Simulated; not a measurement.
# I on Ni(111): change of the work function, part 2 of 4

How does one ordered layer of I (fcc site) change the work function of Ni(111), and what dipole does each adsorbate carry?

Plane-wave DFT, PBE, built-in PAW (the session's first sound run).

So far, work function, upper face (eV): step 2 (the clean slab) 5.07.

## 3. The covered slab

System of this step: Ni16I (I/Ni(111)). The cell holds 17 atoms: 16 Ni and 1 I. Its edges and angles: a = 4.978 Å, b = 4.978 Å, c = 26.422 Å, α = 90.0°, β = 90.0°, γ = 60.0°. Vacuum lies along c.

The clean slab as it ended is repeated in the plane and the adsorbate is set on one face; the cell's size fixes the coverage, and the k-mesh shrinks with it to keep the sampling density about even. Adsorbate and upper layers relax, since the dipole depends on the height.

Input file input.yaml:

```yaml
crystal:
  lattice:
    - [4.9780317395, 0.0, 0.0]
    - [2.4890158698, 4.3111019473, 0.0]
    - [0.0, 0.0, 26.422477619]
  atoms:
    - { symbol: Ni, position: [0.0, 0.0, 0.3406190793], spin: 0.7 }
    - { symbol: Ni, position: [0.1666666667, 0.1666666667, 0.4175336282], spin: 0.71 }
    - { symbol: Ni, position: [0.3333333333, 0.3333333333, 0.4942002125], spin: 0.71 }
    - { symbol: Ni, position: [0.0, 0.0, 0.570133493], spin: 0.7 }
    - { symbol: Ni, position: [0.0, 0.5, 0.3406190793], spin: 0.7 }
    - { symbol: Ni, position: [0.1666666667, 0.6666666667, 0.4175336282], spin: 0.71 }
    - { symbol: Ni, position: [0.3333333333, 0.8333333333, 0.4942002125], spin: 0.71 }
    - { symbol: Ni, position: [0.0, 0.5, 0.570133493], spin: 0.7 }
    - { symbol: Ni, position: [0.5, 0.0, 0.3406190793], spin: 0.7 }
    - { symbol: Ni, position: [0.6666666667, 0.1666666667, 0.4175336282], spin: 0.71 }
    - { symbol: Ni, position: [0.8333333333, 0.3333333333, 0.4942002125], spin: 0.71 }
    - { symbol: Ni, position: [0.5, 0.0, 0.570133493], spin: 0.7 }
    - { symbol: Ni, position: [0.5, 0.5, 0.3406190793], spin: 0.7 }
    - { symbol: Ni, position: [0.6666666667, 0.6666666667, 0.4175336282], spin: 0.71 }
    - { symbol: Ni, position: [0.8333333333, 0.8333333333, 0.4942002125], spin: 0.71 }
    - { symbol: Ni, position: [0.5, 0.5, 0.570133493], spin: 0.7 }
    - { symbol: I, position: [0.1666666667, 0.1666666667, 0.6593809207] }
magnetization:
  spin_polarized: true
kpoints:
  mp_grid: { grid: [7, 7, 1] }
hamiltonian:
  xc: pbe
scf:
  occupations: { method: fermi_dirac, width: 0.1 }
  convergence: { dr2_threshold: 1.0e-08 }
efield:
  axis: 3
  dipole_correction: true
  ramp_position: 0.97
  ramp_width: 0.06
relax:
  f_tol: 0.02
  max_steps: 60
  constraints: [{ sites: [0, 1, 4, 5, 8, 9, 12, 13] }]
output:
  bader: true
  dos: { projected: true, e_range: [-8, 4] }
  write_potential: true
  write_density: true
  volumetric_format: npy
  elf: true
```

Command:

```sh
$ dft run input.yaml --threads 8 --pin off --max-ram 12288MiB --backend cpu --events-out ev --progress --plain --runs-dir out
```

Numbers of over 12 decimals in the logs are rounded to 6 here.

Log:

```text
[...]
Crystal: 17 atoms, lattice volume = 567.048 Å³
Basis set: ecut = 420 eV, 11123 PW (Γ), exchange–correlation on 72×72×360 points (8 copies of the dense FFT grid, shifted against one another)
Bands: 190, of which v1, the nominal top of the filled ones, is band 153 counted from 1 (152 counted from 0)
Symmetry: 6 space group operations
k-points: 8 of 49 (time reversal used)
[...]
Starting moments: Σ|m| = 11.28 μB on 16 of 17 sites
[...]
SCF iter   1: F=—  HF=-100929.436780 eV  |F-HF|=—  |Δ(HF+E_count)|=         —  Δρ=2.43e-2 (↑1.23e-2 ↓2.43e-2)  dr2=3.74e1  dr2_m=7.42e-1  M=11.607 μB ∫|m|=12.204 μB  β_m=1.00  ethr=3.10e-3  p=-0.000 e·Å  D=-3.13e-7 V/Å  ΔV_dip=0.00 eV  dr2_dipole=7.37e0  V_vac-E_F(+/−)=7.05/7.05 eV  ⟨swp⟩=9.4  Hψ=15101  notcnv=0  defer=227
[...]
SCF iter  19: F=-100945.171074 eV  HF=-100945.171074 eV  |F-HF|=2.49e-9  |Δ(HF+E_count)|=   1.60e-9  Δρ=4.94e-7 (↑2.17e-7 ↓4.94e-7)  dr2=2.89e-9  dr2_m=1.28e-10  M=10.600 μB ∫|m|=12.174 μB  ethr=1.00e-12  p=0.038 e·Å  D=1.20e-2 V/Å  ΔV_dip=-0.32 eV  dr2_dipole=4.17e-10  V_vac-E_F(+/−)=4.76/5.08 eV  ⟨swp⟩=13.8  Hψ=22077  notcnv=0
SCF 1 converged in 19 iterations: F = -100945.171074 eV  dr2 = 2.89e-9
[...]
relax step   1: F+E_penalty+E_count = -100945.17107448 eV  Δ(F+E_penalty+E_count) = +0.000e0 eV  max|allowed force component| = 1.021e0 eV/Å  Δτ_max = 0.0000 Å  (19 SCF iters, accepted)
[...]
SCF iter  15: F=-100945.296646 eV  HF=-100945.296646 eV  |F-HF|=2.20e-9  |Δ(HF+E_count)|=   2.98e-9  Δρ=6.16e-7 (↑1.94e-7 ↓6.16e-7)  dr2=2.10e-9  dr2_m=6.40e-10  M=10.393 μB ∫|m|=11.947 μB  ethr=2.01e-12  p=0.080 e·Å  D=2.54e-2 V/Å  ΔV_dip=-0.67 eV  dr2_dipole=9.64e-11  V_vac-E_F(+/−)=4.40/5.07 eV  ⟨swp⟩=11.0  Hψ=21706  notcnv=0
SCF 2 converged in 15 iterations: F = -100945.296646 eV  dr2 = 2.10e-9
relax step   2: F+E_penalty+E_count = -100945.29664552 eV  Δ(F+E_penalty+E_count) = -1.256e-1 eV  max|allowed force component| = 2.102e-1 eV/Å  Δτ_max = 0.1817 Å  (15 SCF iters, accepted)
SCF iter   1: F=—  HF=-100945.311450 eV  |F-HF|=—  |Δ(HF+E_count)|=         —  Δρ=8.45e-4 (↑6.94e-4 ↓8.45e-4)  dr2=1.73e-2  dr2_m=1.07e-3  M=10.355 μB ∫|m|=11.910 μB  β_m=1.00  ethr=7.84e-5  p=0.080 e·Å  D=2.54e-2 V/Å  ΔV_dip=-0.67 eV  dr2_dipole=5.40e-3  V_vac-E_F(+/−)=4.39/5.06 eV  ⟨swp⟩=3.4  Hψ=5632  notcnv=0  defer=306
[...]
SCF iter  13: F=-100945.309132 eV  HF=-100945.309132 eV  |F-HF|=2.91e-9  |Δ(HF+E_count)|=   5.43e-9  Δρ=6.49e-7 (↑2.80e-7 ↓6.49e-7)  dr2=5.19e-9  dr2_m=2.37e-10  M=10.344 μB ∫|m|=11.895 μB  ethr=1.00e-12  p=0.087 e·Å  D=2.79e-2 V/Å  ΔV_dip=-0.74 eV  dr2_dipole=1.98e-10  V_vac-E_F(+/−)=4.34/5.07 eV  ⟨swp⟩=11.1  Hψ=20729  notcnv=0
SCF 3 converged in 13 iterations: F = -100945.309132 eV  dr2 = 5.19e-9
relax step   3: F+E_penalty+E_count = -100945.30913194 eV  Δ(F+E_penalty+E_count) = -1.249e-2 eV  max|allowed force component| = 1.289e-1 eV/Å  Δτ_max = 0.0358 Å  (13 SCF iters, accepted)
[...]
relax step   4: F+E_penalty+E_count = -100945.31258814 eV  Δ(F+E_penalty+E_count) = -3.456e-3 eV  max|allowed force component| = 2.075e-2 eV/Å  Δτ_max = 0.0124 Å  (13 SCF iters, accepted)
SCF iter   1: F=—  HF=-100945.312998 eV  |F-HF|=—  |Δ(HF+E_count)|=         —  Δρ=1.75e-4 (↑1.32e-4 ↓1.75e-4)  dr2=2.27e-4  dr2_m=4.21e-5  M=10.360 μB ∫|m|=11.913 μB  β_m=1.00  ethr=1.60e-6  p=0.085 e·Å  D=2.73e-2 V/Å  ΔV_dip=-0.72 eV  dr2_dipole=8.52e-6  V_vac-E_F(+/−)=4.35/5.07 eV  ⟨swp⟩=2.1  Hψ=5336  notcnv=0  defer=296
[...]
SCF iter  10: F=-100945.312748 eV  HF=-100945.312748 eV  |F-HF|=4.76e-9  |Δ(HF+E_count)|=   4.12e-9  Δρ=6.31e-7 (↑2.74e-7 ↓6.31e-7)  dr2=5.68e-9  dr2_m=6.19e-10  M=10.360 μB ∫|m|=11.913 μB  ethr=1.20e-12  p=0.085 e·Å  D=2.71e-2 V/Å  ΔV_dip=-0.72 eV  dr2_dipole=1.21e-9  V_vac-E_F(+/−)=4.36/5.07 eV  ⟨swp⟩=9.2  Hψ=21599  notcnv=0
SCF 5 converged in 10 iterations: F = -100945.312748 eV  dr2 = 5.68e-9
relax step   5: F+E_penalty+E_count = -100945.31274771 eV  Δ(F+E_penalty+E_count) = -1.596e-4 eV  max|allowed force component| = 3.696e-3 eV/Å  Δτ_max = 0.0049 Å  (10 SCF iters, accepted)
NSCF: frozen V_eff on 8 k-points
[...]
SCF converged after 10 iterations
Magnetization: 10.3598 μB (157.6799 up, 147.3201 down)
Absolute magnetization: 11.9260 μB (∫|ρ↑−ρ↓|, with the PAW one-centre terms)
[...]
Per-site moments (μB) at R_I (Å): [(0.700952, 1.026719), (0.700332, 1.021247), (0.707234, 1.007638), (0.635267, 1.008743), (0.700952, 1.026719), (0.702250, 1.022093), (0.707234, 1.007638), (0.635267, 1.008743), (0.700952, 1.026719), (0.702250, 1.022093), (0.707234, 1.007638), (0.635267, 1.008743), (0.705831, 1.026719), (0.702250, 1.022093), (0.590776, 1.008743), (0.707619, 1.007638), (0.040498, 1.065042)]
Free energy (F): -100945.312748 eV
[...]
Internal energy: -100944.378875 eV  (E = F + TS)
E sigma→0 (E₀):  -100944.845811 eV
Entropy (-TS):   -0.933873 eV (-54.934 meV/atom)
Fermi energy:    3.155449 eV
Dipole field:    D = 0.027177 V/Å  (p = 0.085166 e·Å, saw-weighted, corrected)
Work function:   Φ+ = 4.3563 eV   Φ− = 5.0744 eV
[...]
--- Forces (eV/Å), atoms counted from 1 ---
  atom   1  Ni    -0.00520127    -0.00300296     0.14709632
  atom   2  Ni     0.00000000    -0.00000000    -0.14182476
  atom   3  Ni     0.00320105     0.00184813     0.00057023
  atom   4  Ni    -0.00070050    -0.00040443     0.00083306
  atom   5  Ni     0.00000000     0.00600591     0.14709632
  atom   6  Ni    -0.03118513     0.01800474    -0.14106711
  atom   7  Ni    -0.00000000    -0.00369625     0.00057023
  atom   8  Ni     0.00000000     0.00080886     0.00083306
  atom   9  Ni     0.00520127    -0.00300296     0.14709632
  atom  10  Ni    -0.00000000    -0.03600948    -0.14106711
  atom  11  Ni    -0.00320105     0.00184813     0.00057023
  atom  12  Ni     0.00070050    -0.00040443     0.00083306
  atom  13  Ni     0.00000000    -0.00000000     0.12355266
  atom  14  Ni     0.03118513     0.01800474    -0.14106711
  atom  15  Ni     0.00000000    -0.00000000    -0.00331699
  atom  16  Ni    -0.00000000     0.00000000    -0.00106634
  atom  17  I     -0.00000000     0.00000000     0.00032018
  max |Σ_I F_I| component: 3.78e-5 eV/Å
--- Band table (eV; the first three rows and the last of 16) ---
  k-point 0 ↑: bands = [... 149 lower, 2.6112, 2.7037, 2.7264, 2.7264, 2.7428, 2.7428, 2.7463, 2.9285, ... 33 higher]
  k-point 1 ↑: bands = [... 149 lower, 2.5827, 2.5915, 2.5985, 2.6398, 2.6486, 2.6658, 2.6696, 3.0172, ... 33 higher]
  k-point 2 ↑: bands = [... 149 lower, 2.4761, 2.5201, 2.5238, 2.5544, 2.5754, 2.5759, 2.6278, 2.6475, ... 33 higher]
  k-point 7 ↓: bands = [... 149 lower, 3.1777, 3.2023, 3.2327, 3.2439, 3.2745, 3.2848, 3.3045, 3.3146, ... 33 higher]
--- Relaxed structure (5 steps of the walk, 5 accepted, 0 SCFs on fresh bases) ---
  F+E_penalty+E_count = -100945.31274771 eV   max|allowed force component| = 3.696e-3 eV/Å
  atoms:
    - { symbol: Ni, position: [-1.795949010449182e-17, -1.795949010449182e-17, 0.3406190793] }
    - { symbol: Ni, position: [0.166667, 0.166667, 0.4175336282] }
    - { symbol: Ni, position: [0.333060, 0.333060, 0.493896] }
    - { symbol: Ni, position: [-0.00243699, -0.00243699, 0.571013] }
    - { symbol: Ni, position: [-5.551115123125783e-17, 0.500000, 0.3406190793] }
    - { symbol: Ni, position: [0.166667, 0.666667, 0.4175336282] }
    - { symbol: Ni, position: [0.333060, 0.833880, 0.493896] }
    - { symbol: Ni, position: [-0.00243699, 0.504874, 0.571013] }
    - { symbol: Ni, position: [0.500000, -1.7959490104895715e-17, 0.3406190793] }
    - { symbol: Ni, position: [0.666667, 0.166667, 0.4175336282] }
    - { symbol: Ni, position: [0.833880, 0.333060, 0.493896] }
    - { symbol: Ni, position: [0.504874, -0.00243699, 0.571013] }
    - { symbol: Ni, position: [0.500000, 0.500000, 0.3406190793] }
    - { symbol: Ni, position: [0.666667, 0.666667, 0.4175336282] }
    - { symbol: Ni, position: [0.833333, 0.833333, 0.495556] }
    - { symbol: Ni, position: [0.500000, 0.500000, 0.568591] }
    - { symbol: I, position: [0.166667, 0.166667, 0.651657] }
--- Bader charges: 17 sites ---
  site symbol  charge [e]  shift [e]    m [muB]
     0     Ni     -0.0268     0.0001     0.6568
     1     Ni      0.0238     0.0001     0.6601
     2     Ni      0.0248     0.0001     0.6686
     3     Ni      0.0315     0.0009     0.5931
     4     Ni     -0.0268     0.0001     0.6568
     5     Ni      0.0264     0.0001     0.6621
     6     Ni      0.0247     0.0001     0.6686
     7     Ni      0.0315     0.0009     0.5931
     8     Ni     -0.0268     0.0001     0.6568
     9     Ni      0.0264     0.0001     0.6621
    10     Ni      0.0248     0.0001     0.6686
    11     Ni      0.0315     0.0009     0.5931
    12     Ni     -0.0254     0.0001     0.6605
    13     Ni      0.0264     0.0001     0.6621
    14     Ni     -0.0018     0.0001     0.5549
    15     Ni      0.0327     0.0000     0.6697
    16      I     -0.1970     0.0028     0.0729
  estimated error of the sums over rays = 4.1e-4 e
```

The job ended after 4.9 min (8 threads of Intel Xeon Platinum 8259CL at 2.50GHz (Skylake/Cascade Lake), shared host; peak memory 5.1 GiB; 35 min of CPU time).

Step by step:

```
step  energy less that of the first step (eV)  largest force component (eV/Å)
   1                                   0.0000                          1.0208
   2                                  -0.1256                          0.2102
   3                                  -0.1381                          0.1289
   4                                  -0.1415                          0.0208
   5                                  -0.1417                          0.0037
```

The run keeps the 6 symmetry operations that it works with, so distortions that break them were not tested.

The atoms that moved most (Å):

| atom | dx | dy | dz | length |
| --- | --- | --- | --- | --- |
| I17 | 0.000 | 0.000 | -0.204 | 0.204 |
| Ni16 | 0.000 | 0.000 | -0.041 | 0.041 |
| Ni15 | 0.000 | 0.000 | 0.036 | 0.036 |
| Ni4 | -0.018 | -0.011 | 0.023 | 0.031 |
| Ni12 | 0.018 | -0.011 | 0.023 | 0.031 |
| Ni8 | 0.000 | 0.021 | 0.023 | 0.031 |
| Ni3 | -0.002 | -0.001 | -0.008 | 0.008 |
| Ni11 | 0.002 | -0.001 | -0.008 | 0.008 |

Final coordinates:

```cif
data_structure
_symmetry_space_group_name_H-M 'P 1'
_symmetry_Int_Tables_number 1
_cell_length_a 4.9780
_cell_length_b 4.9780
_cell_length_c 26.4225
_cell_angle_alpha 90.000
_cell_angle_beta 90.000
_cell_angle_gamma 60.000
_cell_volume 567.05
loop_
_atom_site_label
_atom_site_type_symbol
_atom_site_fract_x
_atom_site_fract_y
_atom_site_fract_z
_atom_site_occupancy
Ni1 Ni 0.00000 0.00000 0.34062 1
Ni2 Ni 0.16667 0.16667 0.41753 1
Ni3 Ni 0.33306 0.33306 0.49390 1
Ni4 Ni 0.99756 0.99756 0.57101 1
Ni5 Ni 0.00000 0.50000 0.34062 1
Ni6 Ni 0.16667 0.66667 0.41753 1
Ni7 Ni 0.33306 0.83388 0.49390 1
Ni8 Ni 0.99756 0.50487 0.57101 1
Ni9 Ni 0.50000 0.00000 0.34062 1
Ni10 Ni 0.66667 0.16667 0.41753 1
Ni11 Ni 0.83388 0.33306 0.49390 1
Ni12 Ni 0.50487 0.99756 0.57101 1
Ni13 Ni 0.50000 0.50000 0.34062 1
Ni14 Ni 0.66667 0.66667 0.41753 1
Ni15 Ni 0.83333 0.83333 0.49556 1
Ni16 Ni 0.50000 0.50000 0.56859 1
I17 I 0.16667 0.16667 0.65166 1
```

Numbers from this step:

```yaml
energy_at_zero_smearing: -100944.8458 eV
total_moment: 10.36 μB
work_function_upper_face: 4.356 eV
work_function_lower_face: 5.074 eV
dipole_along_the_normal: 0.08517 e·Å
step_between_the_vacuum_levels: -0.7181 eV
```

Running mean over 2.032 Å of the planar mean; the ramp of the sawtooth is left out. Electron's electrostatic potential energy less the Fermi level against z:

```csv
z (Å),electron's electrostatic potential energy less the Fermi level (eV)
4,5.07
5,5.07
6,5.02
7,4.39
8,-3.19
9,-10.1
10,-10.3
11,-10.4
12,-10.4
13,-10.4
14,-10.6
15,-10.3
16,-5.94
17,0.323
18,1.82
19,3.75
20,4.32
21,4.35
22,4.36
23,4.36
```

The density of states has structure finer than the step of the table below, so its rows give means over 0.25 eV, whole bins alone (the curve runs from -8 to 1.98 eV). Peaks (eV: height): total -2.140: 59.0, -2.080: 60.8, -1.620: 75.7, -1.530: 63.6, -0.930: 62.4, -0.690: 75.9, -0.630: 79.8; up -3.310: 36.1, -2.080: 42.3, -1.620: 38.1, -0.960: 35.8, -0.810: 36.7, -0.690: 52.0, -0.630: 53.9; down -1.620: 37.7, -1.500: 39.4, -1.440: 31.5, -1.260: 29.7, -0.990: 34.9, -0.930: 35.1, 0.090: 42.7.

Table of density of states by energy, zero at the Fermi level; means over each step; values in states/eV a cell:

| energy (eV) | total | up | down |
| --- | --- | --- | --- |
| -7.75 | 0.919 | 0.459 | 0.460 |
| -7.50 | 0.961 | 0.484 | 0.477 |
| -7.25 | 1.76 | 0.858 | 0.900 |
| -7.00 | 2.10 | 1.06 | 1.04 |
| -6.75 | 2.44 | 1.10 | 1.34 |
| -6.50 | 2.11 | 1.06 | 1.05 |
| -6.25 | 2.29 | 1.17 | 1.12 |
| -6.00 | 1.29 | 0.666 | 0.620 |
| -5.75 | 5.15 | 2.43 | 2.72 |
| -5.50 | 4.86 | 2.34 | 2.52 |
| -5.25 | 2.93 | 1.63 | 1.30 |
| -5.00 | 5.70 | 4.03 | 1.67 |
| -4.75 | 9.35 | 4.26 | 5.09 |
| -4.50 | 12.2 | 8.85 | 3.36 |
| -4.25 | 15.1 | 8.54 | 6.60 |
| -4.00 | 20.4 | 13.5 | 6.92 |
| -3.75 | 24.0 | 16.4 | 7.60 |
| -3.50 | 23.9 | 12.3 | 11.6 |
| -3.25 | 29.7 | 15.4 | 14.3 |
| -3.00 | 23.7 | 11.3 | 12.4 |
| -2.75 | 30.9 | 17.6 | 13.3 |
| -2.50 | 35.7 | 22.1 | 13.7 |
| -2.25 | 42.0 | 28.5 | 13.5 |
| -2.00 | 42.3 | 22.9 | 19.4 |
| -1.75 | 39.6 | 16.2 | 23.3 |
| -1.50 | 49.8 | 19.9 | 29.9 |
| -1.25 | 41.4 | 24.3 | 17.1 |
| -1.00 | 48.5 | 27.2 | 21.3 |
| -0.75 | 52.3 | 35.0 | 17.3 |
| -0.50 | 42.5 | 18.9 | 23.6 |
| -0.25 | 23.8 | 1.92 | 21.9 |
| 0.00 | 28.9 | 3.36 | 25.5 |
| 0.25 | 24.6 | 1.97 | 22.6 |
| 0.50 | 7.04 | 2.92 | 4.13 |
| 0.75 | 5.87 | 3.03 | 2.84 |
| 1.00 | 7.35 | 2.70 | 4.65 |
| 1.25 | 5.09 | 0.992 | 4.10 |
| 1.50 | 5.02 | 3.26 | 1.76 |
| 1.75 | 5.57 | 3.20 | 2.37 |

Projected DOS per atom over height of the atomic layer and energy from the Fermi level. Layers: Ni4 Ni4 Ni4 Ni4 I from below.

Ten even steps from '0' (0.01 states/eV) to '9' (3.47 states/eV), each cell a mean:
```
00000
00000
10000
22220
55441
86681
97681
97781
86671
67761
45542
34534
24435
13324
11213
00102
00001
00000
00000
00000
00000
00000
```
Columns: height of the atomic layer (Å) from 9 to 17.2; rows upwards: energy from the Fermi level (eV) from -7.96 to 1.95.

Projected DOS per atom, spin up over height of the atomic layer and energy from the Fermi level. Layers: Ni4 Ni4 Ni4 Ni4 I from below.

Ten even steps from '0' (0.01 states/eV) to '9' (2.01 states/eV), each cell a mean:
```
00000
00000
00000
00000
00000
66662
97681
75661
84461
87781
45541
34433
35535
14323
12212
01102
00001
00000
00000
00000
00000
00000
```
Columns: height of the atomic layer (Å) from 9 to 17.2; rows upwards: energy from the Fermi level (eV) from -7.96 to 1.95.

Projected DOS per atom, spin down over height of the atomic layer and energy from the Fermi level. Layers: Ni4 Ni4 Ni4 Ni4 I from below.

Values in states/eV, 22 rows by 5 columns, each cell a mean:
```
0.13 0.13 0.12 0.12 0.07
0.17 0.15 0.16 0.16 0.11
0.22 0.18 0.18 0.19 0.11
0.69 0.70 0.68 0.69 0.20
1.76 1.60 1.56 1.51 0.29
1.58 1.15 1.11 1.56 0.15
1.22 1.02 0.95 1.12 0.17
1.98 1.31 1.37 1.57 0.26
1.26 1.19 1.25 1.44 0.14
0.69 0.88 0.85 0.68 0.19
0.72 0.80 0.77 0.75 0.49
0.46 0.87 1.00 0.59 0.88
0.35 0.59 0.50 0.38 0.98
0.22 0.47 0.50 0.34 0.82
0.15 0.23 0.24 0.19 0.55
0.08 0.11 0.12 0.12 0.37
0.12 0.12 0.13 0.15 0.34
0.03 0.06 0.05 0.05 0.07
0.05 0.08 0.08 0.07 0.06
0.05 0.08 0.08 0.06 0.04
0.03 0.06 0.06 0.03 0.02
0.01 0.04 0.05 0.01 0.01
```
Columns: height of the atomic layer (Å) from 9 to 17.2; rows upwards: energy from the Fermi level (eV) from -7.96 to 1.95.

Site moment by atom:

```csv
atom,site moment (μB)
Ni1,0.701
Ni2,0.700
Ni3,0.707
Ni4,0.635
Ni5,0.701
Ni6,0.702
Ni7,0.707
Ni8,0.635
Ni9,0.701
Ni10,0.702
Ni11,0.707
Ni12,0.635
Ni13,0.706
Ni14,0.702
Ni15,0.591
Ni16,0.708
I17,0.040
```

Spin density in the ca plane at fractional y = 0.167, with atoms of Ni and I within 0.2 Å of it.

Ten even steps from '0' (0.0 e/Å³) to '9' (2.0 e/Å³), each cell a mean:
```
00000000000000000000000000000000000000000000
00000000000000000000000000000000000000000000
00000000100000000000000000000000000000000000
00000004720000000000000000000000000000000000
00000005820000000000000000000000000000000000
00000001100000000000000000000000000000000000
00000000000000000000000000000000000000000000
00000000000000000000000000000000000000000000
00000000000000000000000000000000000000000000
00000002310000000000000000000000000000000000
00000006920000000000000000000000000000000000
00000002410000000000000000000000000000000000
00000000000000000000000000000000000000000000
```
Columns run along c (16.0 Å, from fractional 0.31 to 0.91 of the cell), rows up along a (5.0 Å). Atoms in or near the plane, at fractional coordinates: Ni at (0.42, 0.17), Ni at (0.42, 0.67), I at (0.65, 0.17).

Valence density in the ca plane at fractional y = 0.167, with atoms of Ni and I within 0.2 Å of it. It is the smooth field of the valence electrons, not physical close to the nuclei.

Values in e/Å³, 7 rows by 16 columns, each cell a mean:
```
 1  1  0  0  1  1  1  1  0  0  0  0  0  0  0  0
 0  0  5  5  0  0  0  0  0  0  0  0  0  0  0  0
 0  0 11 11  0  0  0  0  0  0  0  0  0  0  0  0
 1  1  1  1  1  1  1  1  0  0  0  0  0  0  0  0
 1  1  1  1  1  1  0  1  1  1  0  0  0  0  0  0
 0  0 12 12  0  0  0  0  3 10  0  0  0  0  0  0
 0  0  3  4  0  0  0  0  2  4  0  0  0  0  0  0
```
Columns run along c (16.0 Å, from fractional 0.31 to 0.91 of the cell), rows up along a (5.0 Å). Atoms in or near the plane, at fractional coordinates: Ni at (0.42, 0.17), Ni at (0.42, 0.67), I at (0.65, 0.17).

ELF in the ca plane at fractional y = 0.167, with atoms of Ni and I within 0.2 Å of it. It is the smooth field of the valence electrons, not physical close to the nuclei.

Ten even steps from '0' (0.00) to '9' (0.78), each cell a mean:
```
22222332233222222222224789999631000000000000
22222322223222222222222468886420000000000000
22222223332322223222222123332100000000000000
33333236742333333333332100000000000000000000
33333236742333333333332100000000000000000000
22223223432322223222222122321000000000000000
22222322222222222222222367875310000000000000
22222332233222222222223789998631000000000000
22222222222222222222226777899852000000000000
33223224532332223222246643589852000000000000
44443236852343333333356534379963100000000000
33333235542333223222246643589862100000000000
22222222222322222222226777899852000000000000
```
Columns run along c (16.0 Å, from fractional 0.31 to 0.91 of the cell), rows up along a (5.0 Å). Atoms in or near the plane, at fractional coordinates: Ni at (0.42, 0.17), Ni at (0.42, 0.67), I at (0.65, 0.17).

The relaxation took 5 steps and lowered the energy by 0.14 eV; the largest force on the free atoms ends at 0.0037 eV/Å.

By hand: a sheet of dipoles makes a step −p/(ε₀A) in the electron's potential. With e/ε₀ = 180.95 V·Å, p = 0.08517 e·Å and A = 21.46 Å², that is −180.95 × (0.08517) / 21.46 = -0.718 eV, and the two vacuum levels of the run differ by -0.718 eV.

The covered face has 4.36 eV, -0.72 eV against the clean one; the bare back face has moved by -0.01 eV, a measure of how thin the slab is.

## 4. Work function against coverage

This step: plane-wave DFT, PBE, built-in PAW; work function against coverage.

The runs are now put side by side.

Numbers from this step:

```
work function of the clean face     : 5.074 eV
largest change of the work function : -0.7174 eV
```

The work function of the covered face by coverage:

```csv
coverage (adsorbates/nm²),work function of the covered face (eV)
0.00,5.07
4.66,4.36
```

The dipole per adsorbate comes from the change of the cell's dipole. Coverage, by row:

```
coverage (1/nm²)  coverage (ML)  work function (eV)  change (eV)  dipole per adsorbate, positive end outwards (debye)  mean height of the added atoms over the highest substrate atom (Å)
            4.66           0.25               4.356      -0.7174                                                0.403                                                               2.131
```

[end of part 2 of 4]

[Logs are printed without paths, hosts, clocks, repeated set-up lines and the standing remarks that a program may print on its own settings, such as how far it seeks lower states.]

[Hosts, paths, dates, database ids (printed as entryN), source tags and the programs' standing remarks are cut or masked in the printed files.]

[Maps of the electrostatic potential energy from the program leave out the sawtooth potential of an applied field or a dipole correction, so their vacuum need not be flat; planar profiles and work functions include it.]
